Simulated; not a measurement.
# Lattice dynamics of AlP (model cell, started as NiAs type), part 2 of 2

Wanted: phonon frequencies of AlP (model cell, started as NiAs type) and what follows from them.

DFT PBE, scalar-relativistic, plane waves, PAW.

So far. Step 4 (Tight relaxation): The forces vanish by symmetry and the pressure is 0.000 GPa, within the tolerances set. The cell now holds 16.24 Å³/atom. Step 5 (Linear response at the zone centre): Before it was imposed, the acoustic sum rule was missed by 7.0e-5 eV/Å². Small misses are needed for a sound result but don't prove that mesh and cutoff are converged. The lowest optical mode is real, 178 cm⁻¹. The relaxed cell has a = 3.599, c = 5.790 Å (conventional setting).

The structure was built from a prototype and need not be the compound's stable phase.

### Step 6. Phonons on a q mesh

Stability and thermal properties need the whole zone. Linear response on a 3×3×2 q mesh gives force constants as far as a supercell of that size would.

File input.yaml:

```yaml
crystal:
  lattice:
    - [3.5994988713, 3.0482e-06, 0.0]
    - [-1.7997520754, 3.1172559393, 0.0]
    - [0.0, 0.0, 5.78976816]
  atoms:
    - { symbol: Al, position: [0.0, 0.0, 0.0] }
    - { symbol: Al, position: [0.0, 0.0, 0.5] }
    - { symbol: P, position: [0.3333333333, 0.6666666667, 0.25] }
    - { symbol: P, position: [0.6666666667, 0.3333333333, 0.75] }
kpoints:
  mp_grid: { grid: [12, 12, 6] }
hamiltonian:
  xc: pbe
scf:
  occupations: { method: methfessel_paxton, width: 0.15 }
output:
  eigenvalues: true
phonons:
  method: dfpt
  qmesh: [3, 3, 2]
  temperatures: { t_max: 1000, t_step: 50 }
  qpath:
    path:
      - [[0.0, 0.0, 0.0], [0.5, 0.0, 0.0], [0.33333333, 0.33333333, 0.0], [0.0, 0.0, 0.0], [0.0, 0.0, 0.5], [0.5, 0.0, 0.5], [0.33333333, 0.33333333, 0.5], [0.0, 0.0, 0.5]]
      - [[0.5, 0.0, 0.5], [0.5, 0.0, 0.0]]
      - [[0.33333333, 0.33333333, 0.5], [0.33333333, 0.33333333, 0.0]]
    npoints: 10
```

Command:

```sh
dft run input.yaml --threads 4 --pin off --max-ram 7168MiB --backend cpu --events-out ev --progress --plain --runs-dir out
```

Numbers of over 12 decimals in the logs are rounded to 6 here.

The log of the run:

```text
Warning: phonons: the dynamical matrix that this run interpolates holds no multipole term above the dipole-dipole one, and a site of this crystal is no centre of inversion, so its interpolated transverse optical and acoustic branches and sound speeds can stay off near Gamma, and the density of states and the thermodynamics with them. What a run solves at a wave vector of phonons.qpoints, Gamma apart, where the deck admits one, is free of this, and under fd what a larger phonons.supercell samples
[...]
Crystal: 4 atoms, lattice volume = 64.964 Å³
Basis set: ecut = 420 eV, 1243 PW (Γ), exchange–correlation on 50×50×80 points (8 copies of the dense FFT grid, shifted against one another)
Bands: 12, of which v1, the nominal top of the filled ones, is band 8 counted from 1 (7 counted from 0)
Symmetry: 24 space group operations
k-points: 76 of 864
[...]
SCF iter   1: F=—  HF=-2587.892535 eV  |F-HF|=—  |Δ(HF+E_count)|=         —  Δρ=1.88e-3  dr2=1.67e-3  ethr=1.77e-3  ⟨swp⟩=6.3  Hψ=6566  notcnv=0
[...]
SCF iter   9: F=-2587.893026 eV  HF=-2587.893026 eV  |F-HF|=0.00e0  |Δ(HF+E_count)|=  1.05e-11  S|Δr|=    0.00e0  Δρ=9.85e-9  dr2=9.08e-14  ethr=1.00e-12  ⟨swp⟩=6.8  Hψ=5284  notcnv=0
SCF 1 converged in 9 iterations: F = -2587.893026 eV  dr2 = 9.08e-14
[...]
SCF iter   3: F=-2587.893026 eV  HF=-2587.893026 eV  |F-HF|=4.55e-13  |Δ(HF+E_count)|=  3.18e-12  S|Δr|=    0.00e0  Δρ=7.68e-8  dr2=1.89e-12  ethr=1.00e-12  ⟨swp⟩=1.0  Hψ=2128  notcnv=0
SCF 2 converged in 3 iterations: F = -2587.893026 eV  dr2 = 1.89e-12
phonons: the bands overlap, so this run is a metal and interpolates without the dipole-dipole term. If the crystal is really an insulator or semiconductor, its LO-TO splitting is missing
NSCF: frozen V_eff on 76 k-points
[...]
DFPT response loops at q = (0, 0, 0) (fractional): preconditioner auto → Kerker (q_TF=auto, 2.160 Å⁻¹) (partly filled bands, converged f_vac=0.000); β = 1.00, the filter's whole step (`scf.mixing.beta` (0.50) is not read by the response loops under this deck's `scf.mixing.preconditioner`; to damp them name `kerker` or `kerker_dos`, under which they read `scf.mixing.beta`, and type it under 1.00, their step now; both keys bind the ground state too); Broyden in place of MSR1
[...]
SCF converged after 9 iterations
[...]
Free energy (F): -2587.893026 eV
[...]
Internal energy: -2587.893713 eV  (E = F + TS)
E sigma→0 (E₀):  -2587.893198 eV
Entropy (-TS):   0.000687 eV (0.172 meV/atom)
Fermi energy:    8.079169 eV
[...]
--- Band table (eV; the first three rows and the last of 76) ---
  k-point 0: bands = [... 4 lower, 7.6405, 7.8916, 7.8916, 8.6436, 10.7950, 11.1099, 13.2504, 13.2994]
  k-point 1: bands = [... 4 lower, 7.6756, 7.7461, 7.8969, 7.8969, 10.9466, 11.1298, 12.9151, 12.9151]
  k-point 2: bands = [... 4 lower, 7.7618, 7.7618, 7.8944, 7.8944, 11.0928, 11.1666, 12.4537, 12.4537]
  k-point 75: bands = [... 4 lower, 2.8656, 2.8656, 7.6172, 7.6172, 10.6162, 10.6162, 11.1140, 11.1140]
--- Phonons (Γ-DFPT): 4 representative perturbations + reference (Σ response iterations 12) ---
  ASR residual: 6.972e-5 → 0.000e0 eV/Å²; symmetrization residual: 3.388e-7 eV/Å²
  ASR residual per site (eV/Å²): 6.97e-5 6.97e-5 2.30e-6 2.30e-6
[...]
--- Phonons (arbitrary-q DFPT): 6 irreducible q on the 3×3×2 mesh ---
  q = [0.0000, 0.0000, 0.0000] (star 1, of the zone-centre solve; hermiticity 5.39e-8, symmetrization 1.68e-8): -0.00 0.00 0.00 177.62 177.62 220.05 257.14 257.14 308.90 310.81 310.81 421.15
  q = [0.0000, 0.0000, -0.5000] (star 1, 4 solved perturbations in 908 linear systems a pass and spin channel, the states on 436 of 864 k-point pairs; hermiticity 8.16e-8, symmetrization 5.16e-8): 103.50 103.50 103.50 103.50 218.58 218.58 306.64 306.64 306.64 306.64 341.48 341.48
[...]
sum rule: each row above includes the acoustic sum rule's correction from the zone centre's row sums; it moved no ω² by more than (0.84 cm⁻¹)²
  mesh force constants: q→R imaginary residual 1.77e-16; ASR residual 6.972e-5 → 0.000e0 eV/Å²; symmetrization residual 7.105e-15 eV/Å²
  interpolated dispersion: 93 rows × 12 modes
  density of states and harmonic sums: on the 21×21×12 q-mesh, interpolated from the force constants of a 3×3×2 supercell (no non-analytic term)
  largest difference from the sums on the solved wave vectors: F 3.33e-2 eV, S 4.77e-5 and C_V 1.43e-5 eV/K
  zero-point energy: 0.181083 eV/cell   skipped modes (ω ≤ 0): 3   left out of the sums: 4.72e-5 of the cell's modes: C_V's classical limit lies that fraction below 3 k_B per atom; for a crystal, a wire or a layer, F and S can be off by more, and a phonons.interpolated_qmesh denser along its periods is the remedy for the sampling
```

Run time: 90 s. Hardware: 4 threads of AMD EPYC 9R45, shared host; peak memory 1.8 GiB; 5.6 min of CPU time.

This step gave:

```yaml
sum_rule_residual_before_enforcement: 6.97e-5 eV/Å²
lowest_frequency_on_the_path: 0 cm⁻¹
highest_frequency_on_the_path_or_at_a_solved_wavevector: 421.1 cm⁻¹
mean_frequency: 243.4 cm⁻¹
debye_temperature_second_moment: 477 K
logarithmic_mean_frequency: 227.8 cm⁻¹
lowest_mode_on_the_q_mesh_acoustic_modes_at_gamma_apart: 98.27 cm⁻¹
zero_point_energy_per_atom: 45.27 meV
heat_capacity_at_300_k: 22.09 J/(mol atoms K)
vibrational_entropy_at_300_k: 24.24 J/(mol atoms K)
```

Frequencies (cm⁻¹) solved at each irreducible wavevector; negative means imaginary. Frequencies by wavevector, by row:

```tsv
q in reciprocal lattice units	star	mode 1	mode 2	mode 3	mode 4	mode 10	mode 11	mode 12
0 0 0	1	0	0	0	177.6	310.8	310.8	421.1
0 0 -0.5	1	103.5	103.5	103.5	103.5	306.6	341.5	341.5
0 0.3333 0	6	98.3	110.2	174.1	206.1	332.1	359.7	384.4
0 0.3333 -0.5	6	149.8	149.8	159.3	159.3	299.7	341.4	341.4
0.3333 0.3333 0	2	162	175	179.9	179.9	324.4	324.4	347.4
0.3333 0.3333 -0.5	2	134.3	134.3	202.1	202.1	325	357	357
```

Interpolated from a 3×3×2 q mesh. Phonon branches along the path, in cm⁻¹:

```tsv
point	branch 1	branch 2	branch 3	branch 4	branch 9	branch 10	branch 11	branch 12
Γ	0	0	0	178	309	311	311	421
halfway	88	94	170	180	316	326	356	389
M	98	120	184	214	304	335	337	388
halfway	139	152	181	184	296	326	337	370
K	162	175	180	180	316	324	324	347
halfway	109	115	167	192	313	327	357	382
Γ	0	0	0	178	309	311	311	421
halfway	57	57	116	148	287	312	312	400
A	104	104	104	104	307	307	342	342
halfway	136	136	147	147	302	302	332	332
L	163	163	184	184	299	299	354	354
halfway	145	145	199	199	319	319	354	354
H	134	134	202	202	325	325	357	357
halfway	129	129	165	165	322	322	328	328
A	104	104	104	104	307	307	342	342
jump to L	163	163	184	184	299	299	354	354
halfway	124	159	190	192	307	328	348	374
M	98	120	184	214	304	335	337	388
jump to H	134	134	202	202	325	325	357	357
halfway	154	154	179	191	319	339	344	344
K	162	175	180	180	316	324	324	347
```

The phonon density of states has structure finer than the step of the table below, so its rows give means over 20 cm⁻¹, whole bins alone (the curve runs from 2.5 to 422 cm⁻¹). Peaks (cm⁻¹: height): 132.5: 0.0446, 197.5: 0.0554, 217.5: 0.0615, 277.5: 0.0650, 322.5: 0.0656, 352.5: 0.0746.

Tetrahedra on a 21×21×12 mesh, mean over bins of 5 cm-1. Interpolated from a 3×3×2 q mesh. Phonon density of states against wavenumber; means over each step:

```tsv
wavenumber (cm⁻¹)	phonon density of states (1/cm⁻¹/cell)
20	2.3e-4
40	0.00109
60	0.00279
80	0.00603
100	0.0149
120	0.0321
140	0.0371
160	0.0374
180	0.0490
200	0.0439
220	0.0495
240	0.0318
260	0.0373
280	0.0500
300	0.0432
320	0.0571
340	0.0487
360	0.0385
380	0.0154
400	0.00326
```

The partial phonon density of states has structure finer than the step of the table below, so its rows give means over 20 cm⁻¹, whole bins alone (the curve runs from -10 to 444 cm⁻¹). Peaks (cm⁻¹: height): Al 132.7: 0.0257, 169.8: 0.0336, 195.5: 0.0356, 218.3: 0.0258, 275.4: 0.0348, 323.9: 0.0215, 355.3: 0.0208; P 218.3: 0.0355, 323.9: 0.0426, 352.5: 0.0454.

Phonopy on the run's constants, 19x19x9 mesh, Gaussian sigma 3.2 cm-1. Interpolated from a 3×3×2 q mesh. Table of partial phonon density of states by wavenumber; means over each step; values in 1/cm⁻¹/cell:

```tsv
wavenumber (cm⁻¹)	Al	P
0	2.0e-5	2.8e-5
20	1.2e-4	1.3e-4
40	5.2e-4	5.7e-4
60	0.00140	0.00148
80	0.00304	0.00295
100	0.00849	0.00654
120	0.0196	0.0124
140	0.0223	0.0143
160	0.0240	0.0138
180	0.0307	0.0179
200	0.0266	0.0178
220	0.0214	0.0280
240	0.0147	0.0167
260	0.0192	0.0186
280	0.0267	0.0229
300	0.0158	0.0269
320	0.0202	0.0377
340	0.0162	0.0322
360	0.0150	0.0236
380	0.0104	0.00523
400	0.00296	3.9e-4
420	6.3e-4	1.7e-5
```

Harmonic thermodynamic functions per atom, from the density of states. Interpolated from a 3×3×2 q mesh. Thermodynamic functions, by row:

```tsv
T (K)	F_vib (meV/atom)	S (J/mol-atom/K)	C_V (J/mol-atom/K)
0	45.27	0	0
50	45.16	0.94	2.828
100	43.65	5.289	10.57
200	32.6	15.81	19.2
300	11.65	24.24	22.09
400	-16.99	30.78	23.27
500	-51.71	36.04	23.85
600	-91.39	40.42	24.18
700	-135.3	44.16	24.38
800	-182.8	47.43	24.51
900	-233.4	50.32	24.6
1000	-287	52.91	24.66
```

Harmonic mean-square displacement, third of the trace. Interpolated from a 3×3×2 q mesh. Mean square displacements, by row:

```tsv
T (K)	Al1 U_eq (Å²)	Al2 U_eq (Å²)	P3 U_eq (Å²)	P4 U_eq (Å²)
0	0.00314	0.00314	0.00246	0.00246
100	0.00396	0.00396	0.00305	0.00305
300	0.00856	0.00856	0.00633	0.00633
600	0.01639	0.01639	0.01204	0.01204
```

Symmetry leaves 6 wavevectors to solve. The lowest mode among them, the acoustic zeros apart, lies at q = (0, 0.333, 0) and is real, 98.3 cm⁻¹.

### Step 7. Results

| Property | Result |
| --- | --- |
| space group after relaxation (within 0.01 Å) | P6_3/mmc |
| volume per atom | 16.2 Å³ |
| electronic character | no gap on this mesh |
| highest optical mode at the zone centre (no LO-TO term) | 421 cm⁻¹ |
| lowest optical zone-centre mode | 178 cm⁻¹ |
| lowest mode on the q mesh (acoustic modes at Γ apart) | 98.3 cm⁻¹ |
| highest frequency on the path or at a solved wavevector | 421 cm⁻¹ |
| zero-point energy per atom | 45.3 meV |
| heat capacity at 300 K | 22.1 J/(mol atoms K) |
| vibrational entropy at 300 K | 24.2 J/(mol atoms K) |
| Debye temperature (second moment) | 477 K |
| imaginary modes on the 3×3×2 q mesh | none |

**Reading.** The structure is a minimum as far as tested: no mode is imaginary at the 6 irreducible wavevectors of the 3×3×2 mesh, and the softest away from the acoustic zeros lies at 98 cm⁻¹. The optical modes at Γ span 178 to 421 cm⁻¹. The highest mode in this list at Γ, 421.1 cm⁻¹, is mostly motion of Al (100 % of the kinetic energy). With no gap, or one that is small against the smearing, the frequencies hang on the k mesh and the smearing, most of all near Kohn anomalies. The starting cell was built on a prototype and not taken from a measurement, so the phase need not exist. These are harmonic frequencies at zero temperature: anharmonic shifts, linewidths and thermal expansion are left out.

[Logs are printed without paths, hosts, clocks, repeated set-up lines and the standing remarks that a program may print on its own settings, such as how far it seeks lower states.]

[Hosts, paths, dates, database ids (printed as entryN), source tags and the programs' standing remarks are cut or masked in the printed files.]
